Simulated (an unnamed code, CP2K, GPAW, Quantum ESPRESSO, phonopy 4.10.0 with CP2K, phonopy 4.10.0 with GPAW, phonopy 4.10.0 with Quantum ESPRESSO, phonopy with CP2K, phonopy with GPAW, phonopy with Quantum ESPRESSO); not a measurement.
**LiSc (Pm-3m): zone-centre modes from displaced atoms**

Wanted: relaxed cell and Γ modes of LiSc (Pm-3m), from more than one program.

Method: DFT LDA, scalar-relativistic, plane waves, PAW (first level), in the unnamed code.

Most raw output is cut from this account.

The structure was built from a prototype and need not be the compound's stable phase.

**1. Set-up**

Symmetry: Pm-3m, No. 221, cubic system. The conventional cell has a = 3.522 Å, b = 3.522 Å, c = 3.522 Å, α = 90.00°, β = 90.00°, γ = 90.00°. Nearest to Li lie 8 Sc at 3.05 Å. Sc has 8 Li at 3.05 Å nearest. Farther neighbours are not listed.

**2. A first look**

A cheap run with smearing and empty bands tells whether the crystal has a gap, which sets the smearing width and the k meshes later on.

Contents of input.yaml:

```yaml
crystal:
  lattice:
    - [3.52230651, 0.0, 0.0]
    - [0.0, 3.52230651, 0.0]
    - [0.0, 0.0, 3.52230651]
  atoms:
    - { symbol: Li, position: [0.0, 0.0, 0.0] }
    - { symbol: Sc, position: [0.5, 0.5, 0.5] }
kpoints:
  mp_grid: { grid: [6, 6, 6] }
hamiltonian:
  xc: lda
scf:
  occupations: { method: gaussian, width: 0.1 }
output:
  forces: true
  stress: true
  eigenvalues: true
```

The run is started by

```sh
> dft run input.yaml --threads 2 --pin off --max-ram 5120MiB --backend cpu --events-out ev --progress --plain --runs-dir out
```

It took 0.42 s on 2 threads of Arm Neoverse V2, shared host; peak memory 0.27 GiB; 0.69 s of CPU time.

Worked out from the results:

* pressure: -3.687 GPa
* volume per atom: 21.85 Å³
* gap on the k-mesh: 0 eV

No gap opens on this mesh, so smearing is kept; the start stands at -3.7 GPa.

**3. Relaxing the cell and atoms**

Harmonic phonons need atoms free of forces, and the cell at zero pressure is wanted, so the reference level first brings cell and atoms to rest.

input.yaml, the sections that differ from step 2:

```yaml
kpoints:
  mp_grid: { grid: [10, 10, 10] }
relax:
  adjacent_minimum: "off"
  f_tol: 0.005
  max_steps: 80
  cell: { stress_tol: 0.05 }
# crystal, hamiltonian, scf, output: as in step 2
```

Elapsed: 3.9 s, on 2 threads; peak memory 0.32 GiB; 7.2 s of CPU time.

The steps of the relaxation:

| step | energy less that of the first step (eV) | largest force component (eV/Å) | pressure (GPa) | volume (Å³) |
| --- | --- | --- | --- | --- |
| 1 | 0.0000 | 0.0000 | -3.68 | 43.70 |
| 2 | -0.0539 | 0.0000 | 1.12 | 38.12 |
| 3 | -0.0573 | 0.0000 | -0.17 | 39.29 |
| 4 | -0.0574 | 0.0000 | -0.01 | 39.14 |
| 5* | -0.0572 | 0.0000 | -0.01 | 39.14 |

Relaxation steps marked * repeat the geometry before them on a plane-wave basis chosen anew for their cell, so energy and pressure can jump there.

Forces are held to the 48 operations that the run works with; a distortion that breaks them can't arise in this run.

| conventional cell, symmetrised | before | after | change |
| --- | --- | --- | --- |
| a (Å) | 3.522 | 3.395 | -3.6 % |
| b (Å) | 3.522 | 3.395 | -3.6 % |
| c (Å) | 3.522 | 3.395 | -3.6 % |
| volume (Å³/atom) | 21.85 | 19.57 | -10.4 % |

Final coordinates:

```cif
data_structure
_symmetry_space_group_name_H-M 'P 1'
_symmetry_Int_Tables_number 1
_cell_length_a 3.3952
_cell_length_b 3.3952
_cell_length_c 3.3952
_cell_angle_alpha 90.000
_cell_angle_beta 90.000
_cell_angle_gamma 90.000
_cell_volume 39.14
loop_
_atom_site_label
_atom_site_type_symbol
_atom_site_fract_x
_atom_site_fract_y
_atom_site_fract_z
_atom_site_occupancy
Li1 Li 0.00000 0.00000 0.00000 1
Sc2 Sc 0.50000 0.50000 0.50000 1
```

Worked out from the results:

- pressure: -0.005172 GPa
- volume per atom: 19.57 Å³

**4. Relaxing the cell and atoms**

The search is taken up again from its last cell.

input.yaml, the sections that differ from step 3:

```yaml
crystal:
  lattice:
    - [3.3952357162, 0.0, 0.0]
    - [0.0, 3.3952357162, 0.0]
    - [0.0, 0.0, 3.3952357162]
  atoms:
    - { symbol: Li, position: [0.0, 0.0, 0.0] }
    - { symbol: Sc, position: [0.5, 0.5, 0.5] }
output:
  forces: true
  stress: true
  eigenvalues: true
  write_density: true
  write_potential: true
  elf: true
  volumetric_format: npy
# kpoints, hamiltonian, scf, relax: as in step 3
```

Wall time 1.7 s (2 threads); peak memory 0.32 GiB.

Little changed from the start: no atom moved by 0.005 Å and no cell edge by 0.1 %.

Numbers from this step:

```yaml
pressure: -0.005168 GPa
```

**5. Tight relaxation**

Linear response wants forces and stress near zero, so the relaxation is tightened. Mesh or smearing change with it, which can move the cell a little.

input.yaml, the sections that differ from step 4:

```yaml
kpoints:
  mp_grid: { grid: [12, 12, 12] }
scf:
  occupations: { method: methfessel_paxton, width: 0.15 }
output:
  forces: true
  stress: true
  eigenvalues: true
relax:
  adjacent_minimum: "off"
  f_tol: 0.001
  max_steps: 60
  cell: { stress_tol: 0.01 }
# crystal, hamiltonian: as in step 4
```

The job ended after 3.2 s (2 threads; peak memory 0.34 GiB).

Little changed from the start: no atom moved by 0.005 Å and no cell edge by 0.1 %.

Numbers from this step:

```
pressure        : 0.005687 GPa
volume per atom : 19.56 Å³
```

The pressure is down to 0.006 GPa, small enough for phonons.

**6. Linear response in the unnamed code**

Linear response needs no supercell and no finite shift, so it serves as the reference.

Contents of input.yaml:

```yaml
crystal:
  lattice:
    - [3.3947648905, 0.0, 0.0]
    - [0.0, 3.3947648905, 0.0]
    - [0.0, 0.0, 3.3947648905]
  atoms:
    - { symbol: Li, position: [0.0, 0.0, 0.0] }
    - { symbol: Sc, position: [0.5, 0.5, 0.5] }
kpoints:
  mp_grid: { grid: [12, 12, 12] }
hamiltonian:
  xc: lda
scf:
  occupations: { method: fermi_dirac, width: 0.1 }
output:
  eigenvalues: true
phonons:
  method: dfpt
```

The job ended after 9.4 s (2 threads; peak memory 0.54 GiB).

Worked out from the results:

```yaml
sum_rule_residual_before_enforcement: 0.001596 eV/Å²
highest_optical_zone_centre_mode_no_lo_to_term: 371.6 cm⁻¹
lowest_optical_zone_centre_mode: 371.6 cm⁻¹
```

No LO-TO term; unit eigenvectors of the mass-weighted matrix. Modes at Γ, with each element's share of the kinetic energy:

| mode | frequency (cm⁻¹) | symmetry | Li % | Sc % |
| --- | --- | --- | --- | --- |
| 1 | 0.0 | T1u | 13 | 87 |
| 2 | 0.0 | T1u | 13 | 87 |
| 3 | 0.0 | T1u | 13 | 87 |
| 4 | 371.6 | T1u | 87 | 13 |
| 5 | 371.6 | T1u | 87 | 13 |
| 6 | 371.6 | T1u | 87 | 13 |

Displacements in mode 5 (371.6 cm⁻¹), the largest set to 1:
```
Li1  0.00  1.00  0.00
Sc2  0.00 -0.15  0.00
```

The lowest optical mode at Γ lies at 372 cm⁻¹.

**7. Forces on displaced atoms, Quantum ESPRESSO LDA**

At the zone centre all cells move alike, so single atoms of the unit cell are moved, by 0.02 Å along the few directions that symmetry leaves unlike. Plane waves with PseudoDojo NC potentials: the basis doesn't move with the atoms and converges with the cutoff.

This step: DFT LDA, scalar-relativistic, plane waves, PseudoDojo norm-conserving pseudopotentials (Quantum ESPRESSO 7.5).

Contents of forces.py:

```python
import os
import numpy as np
from ase.io import read, write
from ase.calculators.espresso import Espresso, EspressoProfile
from glob import glob

def calculator(label):
    return Espresso(profile=EspressoProfile(command='mpirun -n 2 pw.x -nk 2', pseudo_dir=os.path.abspath('pseudo')), directory=label,
                    pseudopotentials={'Li': 'Li.upf', 'Sc': 'Sc.upf'}, kpts=(12, 12, 12),
                    input_data=dict(ecutwfc=70.0, ecutrho=280.0, occupations='smearing', smearing='fd', degauss=0.00735, conv_thr=1e-10,
                                    mixing_beta=0.7, electron_maxstep=200, tprnfor=True, tstress=False))

forces = []
for name in sorted(glob('POSCAR-*')):
    atoms = read(name, format='vasp')
    atoms.calc = calculator(name.replace('POSCAR', 'disp'))
    forces.append(atoms.get_forces())
    print(name, 'energy', round(atoms.get_potential_energy(), 6), 'eV  largest force', round(float(abs(forces[-1]).max()), 5), 'eV/A', flush=True)
np.save('forces.npy', np.array(forces))
```

Contents of POSCAR:

```
Li Sc
 1.0000000000000000
     3.3947648905136738   -0.0000000000000000   -0.0000000000000000
    -0.0000000000000000    3.3947648905136738    0.0000000000000000
    -0.0000000000000000    0.0000000000000000    3.3947648905136738
 Li  Sc 
   1   1
Direct
 -0.0000000000000000 -0.0000000000000000  0.0000000000000000
  0.5000000000000000  0.5000000000000000  0.5000000000000000
```

Contents of displace.py:

```python
import phonopy
from phonopy.interface.calculator import read_crystal_structure, write_supercells_with_displacements

cell, info = read_crystal_structure('POSCAR', interface_mode='vasp')
ph = phonopy.Phonopy(cell, supercell_matrix=[1, 1, 1], primitive_matrix='P')
ph.generate_displacements(distance=0.02)
write_supercells_with_displacements('vasp', ph.supercell, ph.supercells_with_displacements)
ph.save('phonopy_disp.yaml')
print(len(ph.supercells_with_displacements), 'displaced supercells of', len(ph.supercell), 'atoms')
```

The run is started by

```sh
> python displace.py
> python forces.py
```

Hardware: 2 MPI ranks.

The largest force component is 0.061 eV/Å.

**8. Force constants by phonopy, Quantum ESPRESSO LDA**

Forces over shifts give the constants, symmetry fills in the rest, and the drift of the forces is removed so that the acoustic modes vanish at Γ.

Contents of phonons.py:

```python
import numpy as np
import phonopy

ph = phonopy.load('phonopy_disp.yaml', produce_fc=False, is_nac=False)
f = np.load('forces.npy')
ph.forces = f - f.mean(axis=1, keepdims=True)
ph.produce_force_constants()
ph.symmetrize_force_constants()
ph.run_qpoints([[0, 0, 0]])
print('THz', np.round(ph.qpoints.frequencies[0], 3))
ph.set_irreps([0, 0, 0], degeneracy_tolerance=0.05)
ph.show_irreps()
```

The run is started by

```sh
> python phonons.py
```

Numbers from this step:

```
highest optical zone-centre mode (no LO-TO term) : 371.8 cm⁻¹
lowest optical zone-centre mode                  : 371.8 cm⁻¹
```

No LO-TO term; unit eigenvectors of the mass-weighted matrix. Modes at Γ, with each element's share of the kinetic energy:

| mode | frequency (cm⁻¹) | symmetry | Li % | Sc % |
| --- | --- | --- | --- | --- |
| 1 | 0.0 | T1u | 13 | 87 |
| 2 | 0.0 | T1u | 13 | 87 |
| 3 | 0.0 | T1u | 13 | 87 |
| 4 | 371.8 | T1u | 87 | 13 |
| 5 | 371.8 | T1u | 87 | 13 |
| 6 | 371.8 | T1u | 87 | 13 |

The highest optical mode goes from 371.6 cm⁻¹ in the first level to 371.8 cm⁻¹ in the same cell.

**9. Side by side: unnamed-code LDA and Quantum ESPRESSO LDA PseudoDojo 70**

Modes are matched by rank at each shared wavevector, so modes of unlike symmetry can be paired where their order differs.

Numbers from this step:

* root-mean-square difference: 0.27 cm⁻¹
* largest difference: 0.27 cm⁻¹

Mode numbers are those of the first run; the acoustic modes at Γ are left out. Frequencies side by side, by row:

| q (reciprocal lattice) | mode | unnamed-code LDA (cm⁻¹) | Quantum ESPRESSO LDA PseudoDojo 70 (cm⁻¹) |
| --- | --- | --- | --- |
| 0 0 0 | 4 | 371.6 | 371.8 |
| 0 0 0 | 5 | 371.6 | 371.8 |
| 0 0 0 | 6 | 371.6 | 371.8 |

The largest difference on the solved modes is 0.27 cm⁻¹, 0.073 % of the first level's highest frequency.

**10. Forces on displaced atoms, GPAW LDA**

Plane waves don't move with the atoms and converge with the cutoff; the PAW setups add fixed atomic parts.

This step: DFT LDA, scalar-relativistic, plane waves, GPAW PAW setups (GPAW 26.7.0).

Contents of forces.py:

```python
import os
import numpy as np
from ase.io import read, write
from gpaw import GPAW, PW, FermiDirac
from glob import glob
from ase.parallel import parprint, world

def calculator(label):
    return GPAW(mode=PW(400), xc='LDA', kpts={'size': (12, 12, 12), 'gamma': True}, occupations=FermiDirac(0.1),
                convergence={'forces': 1e-4, 'density': 1e-7}, maxiter=200, txt=label + '.txt')

forces = []
for name in sorted(glob('POSCAR-*')):
    atoms = read(name, format='vasp')
    atoms.calc = calculator(name.replace('POSCAR', 'disp'))
    forces.append(atoms.get_forces())
    parprint(name, 'energy', round(atoms.get_potential_energy(), 6), 'eV  largest force', round(float(abs(forces[-1]).max()), 5), 'eV/A', flush=True)
if world.rank == 0:
    np.save('forces.npy', np.array(forces))
```

POSCAR is that of step 7.

displace.py is that of step 7.

The run is started by

```sh
> python displace.py
> mpirun -n 2 gpaw python forces.py
```

The largest force component is 0.062 eV/Å.

**11. From forces to phonons, GPAW LDA**

phonons.py is that of step 8.

The run is started by

```sh
> python phonons.py
```

Worked out from the results:

```
highest optical zone-centre mode (no LO-TO term) : 373.1 cm⁻¹
lowest optical zone-centre mode                  : 373.1 cm⁻¹
```

No LO-TO term; unit eigenvectors of the mass-weighted matrix. Modes at Γ, with each element's share of the kinetic energy:

| mode | frequency (cm⁻¹) | symmetry | Li % | Sc % |
| --- | --- | --- | --- | --- |
| 1 | 0.0 | T1u | 13 | 87 |
| 2 | 0.0 | T1u | 13 | 87 |
| 3 | 0.0 | T1u | 13 | 87 |
| 4 | 373.1 | T1u | 87 | 13 |
| 5 | 373.1 | T1u | 87 | 13 |
| 6 | 373.1 | T1u | 87 | 13 |

The highest optical mode goes from 371.6 cm⁻¹ in the first level to 373.1 cm⁻¹ in the same cell.

**12. The two compared: unnamed-code LDA and GPAW LDA 400**

Modes are paired by rank here, not by symmetry.

Worked out from the results:

| Property | Result |
| --- | --- |
| root-mean-square difference | 1.51 cm⁻¹ |
| largest difference | 1.51 cm⁻¹ |

Mode numbers are those of the first run; the acoustic modes at Γ are left out. Frequencies side by side, by row:

| q (reciprocal lattice) | mode | unnamed-code LDA (cm⁻¹) | GPAW LDA 400 (cm⁻¹) |
| --- | --- | --- | --- |
| 0 0 0 | 4 | 371.6 | 373.1 |
| 0 0 0 | 5 | 371.6 | 373.1 |
| 0 0 0 | 6 | 371.6 | 373.1 |

The largest difference on the solved modes is 1.51 cm⁻¹, 0.41 % of the first level's highest frequency.

**13. Forces on displaced atoms, CP2K GFN1-xTB**

Extended tight binding keeps a minimal basis and fitted matrix elements, to save cost against DFT; its parameters were fitted to molecules.

This step: GFN1-xTB tight binding, periodic (CP2K 2026.2).

Contents of forces.py:

```python
import os
import numpy as np
from ase.io import read, write
from ase.calculators.cp2k import CP2K
from glob import glob

INP = '''&FORCE_EVAL
 &DFT
  &QS
   METHOD xTB
   EPS_DEFAULT 1E-12
   &XTB
    GFN_TYPE 1
    DO_EWALD T
    CHECK_ATOMIC_CHARGES F
   &END
  &END
  &POISSON
   &EWALD
    EWALD_TYPE SPME
    ALPHA 1.0
    GMAX 75
   &END
  &END
  &KPOINTS
   SCHEME MONKHORST-PACK 12 12 12
   GAMMA_CENTERED T
  &END
  &SCF
   EPS_SCF 1E-6
   SCF_GUESS ATOMIC
   ADDED_MOS 8
   &DIAGONALIZATION
   &END
   &MIXING
    METHOD BROYDEN_MIXING
    ALPHA 0.2
    NBUFFER 10
   &END
   &SMEAR
    METHOD FERMI_DIRAC
    ELECTRONIC_TEMPERATURE 1160
   &END
  &END
 &END
&END'''

def calculator(label):
    return CP2K(command='mpirun -n 2 cp2k.psmp -s', label=label, xc=None, basis_set=None, basis_set_file=None, potential_file=None,
                pseudo_potential=None, cutoff=None, max_scf=200, poisson_solver=None, stress_tensor=False, print_level='MEDIUM', inp=INP)

forces = []
for name in sorted(glob('POSCAR-*')):
    atoms = read(name, format='vasp')
    atoms.calc = calculator(name.replace('POSCAR', 'disp'))
    forces.append(atoms.get_forces())
    print(name, 'energy', round(atoms.get_potential_energy(), 6), 'eV  largest force', round(float(abs(forces[-1]).max()), 5), 'eV/A', flush=True)
    atoms.calc.close()
np.save('forces.npy', np.array(forces))
```

POSCAR is that of step 10.

Changes to displace.py since step 10:

```diff
@@ -5,3 +5,3 @@
 ph = phonopy.Phonopy(cell, supercell_matrix=[1, 1, 1], primitive_matrix='P')
-ph.generate_displacements(distance=0.02)
+ph.generate_displacements(distance=0.03)
 write_supercells_with_displacements('vasp', ph.supercell, ph.supercells_with_displacements)
```

The run is started by

```sh
> python displace.py
> python forces.py
```

The largest force component is 0.016 eV/Å.

**14. From forces to phonons, CP2K GFN1-xTB**

phonons.py is that of step 11.

The run is started by

```sh
> python phonons.py
```

Numbers from this step:

```yaml
highest_optical_zone_centre_mode_no_lo_to_term: 154.0 cm⁻¹
lowest_optical_zone_centre_mode: 154.0 cm⁻¹
```

No LO-TO term; unit eigenvectors of the mass-weighted matrix. Modes at Γ, with each element's share of the kinetic energy:

| mode | frequency (cm⁻¹) | symmetry | Li % | Sc % |
| --- | --- | --- | --- | --- |
| 1 | 0.0 | T1u | 13 | 87 |
| 2 | 0.0 | T1u | 13 | 87 |
| 3 | 0.0 | T1u | 13 | 87 |
| 4 | 154.0 | T1u | 87 | 13 |
| 5 | 154.0 | T1u | 87 | 13 |
| 6 | 154.0 | T1u | 87 | 13 |

The highest optical mode goes from 372 cm⁻¹ in the first level to 154 cm⁻¹ in the same cell, which was relaxed with LDA and not with GFN1-xTB.

**15. Side by side: unnamed-code LDA and CP2K GFN1-xTB**

Numbers from this step:

- root-mean-square difference: 217.6 cm⁻¹
- largest difference: 217.6 cm⁻¹

Optical modes, paired by symmetry label. Frequencies side by side, by row:

| q (reciprocal lattice) | mode | unnamed-code LDA (cm⁻¹) | CP2K GFN1-xTB (cm⁻¹) |
| --- | --- | --- | --- |
| 0 0 0 | 4 | 371.6 | 154 |
| 0 0 0 | 5 | 371.6 | 154 |
| 0 0 0 | 6 | 371.6 | 154 |

The largest difference on the solved modes is 217.6 cm⁻¹, 59 % of the first level's highest frequency, on a mode that goes from 372 to 154 cm⁻¹.

**16. All levels side by side**

Results are set side by side.

Optical modes at the zone centre, no LO-TO term. Levels:

| level | volume (Å³/atom) | highest (cm⁻¹) | median (cm⁻¹) | lowest optical (cm⁻¹) | imaginary modes | CPU time (s) |
| --- | --- | --- | --- | --- | --- | --- |
| unnamed-code LDA | 19.56 | 371.6 | 371.6 | 371.6 | 0 | 18.2 |
| Quantum ESPRESSO LDA PseudoDojo 70 | 19.56 | 371.8 | 371.8 | 371.8 | 0 | – |
| GPAW LDA 400 | 19.56 | 373.1 | 373.1 | 373.1 | 0 | – |
| CP2K GFN1-xTB | 19.56 | 154 | 154 | 154 | 0 | – |

The highest mode spans 154.0 to 373.1 cm⁻¹ over the rows.

**17. Outcome**

- space group after relaxation: Pm-3m
- volume per atom: 19.6 Å³
- highest and lowest optical mode, unnamed-code LDA: 372 and 372 cm⁻¹
- highest and lowest optical mode, Quantum ESPRESSO LDA PseudoDojo 70: 372 and 372 cm⁻¹
- highest and lowest optical mode, GPAW LDA 400: 373 and 373 cm⁻¹
- highest and lowest optical mode, CP2K GFN1-xTB: 154 and 154 cm⁻¹
- highest optical zone-centre mode (no LO-TO term) (first level): 371.6 cm⁻¹

In words: With unnamed-code LDA the optical modes of LiSc at the zone centre lie at 372 cm⁻¹, so it is stable at Γ. In the first level's cell, Quantum ESPRESSO LDA PseudoDojo 70 misses unnamed-code LDA by 0.073 %, and CP2K GFN1-xTB, the farthest of those kept, misses it by 59 % of its highest frequency (root mean square). Of the further levels Quantum ESPRESSO LDA PseudoDojo 70 and GPAW LDA 400 stand closest, 0.33 % apart by the same measure. Where modes are paired by rank, a crossing of modes can hide larger changes than these shares show. Run on this crystal but set aside and not shown: CP2K LDA DZVP-MOLOPT-SR-GTH (Gaussian sets with semicore s-block shells gave wrong forces in tests; it missed the first level by 0.38 % in the root mean square). No row of the table has an imaginary mode at the zone centre; other wavevectors were not solved. Fitted and semiempirical models are trusted only near the systems that they were fitted to. These are harmonic frequencies at zero temperature: anharmonic shifts and linewidths and thermal expansion are left out. In a metal the frequencies hang on the k mesh and the smearing, most of all near Kohn anomalies. The structure is a hypothetical one, built on a prototype. The electrons are smeared by 0.0999611 and 0.1 eV in the forces, which acts like an electron temperature; in a metal or semimetal, modes can move by several per cent with it and with the k mesh.

[Host names and launcher messages were left out of these logs when they were recorded.]

[Logs are printed without paths, hosts, clocks, repeated set-up lines and the standing remarks that a program may print on its own settings, such as how far it seeks lower states.]

[Hosts, paths, dates, database ids (printed as entryN), source tags and the programs' standing remarks are cut or masked in the printed files.]
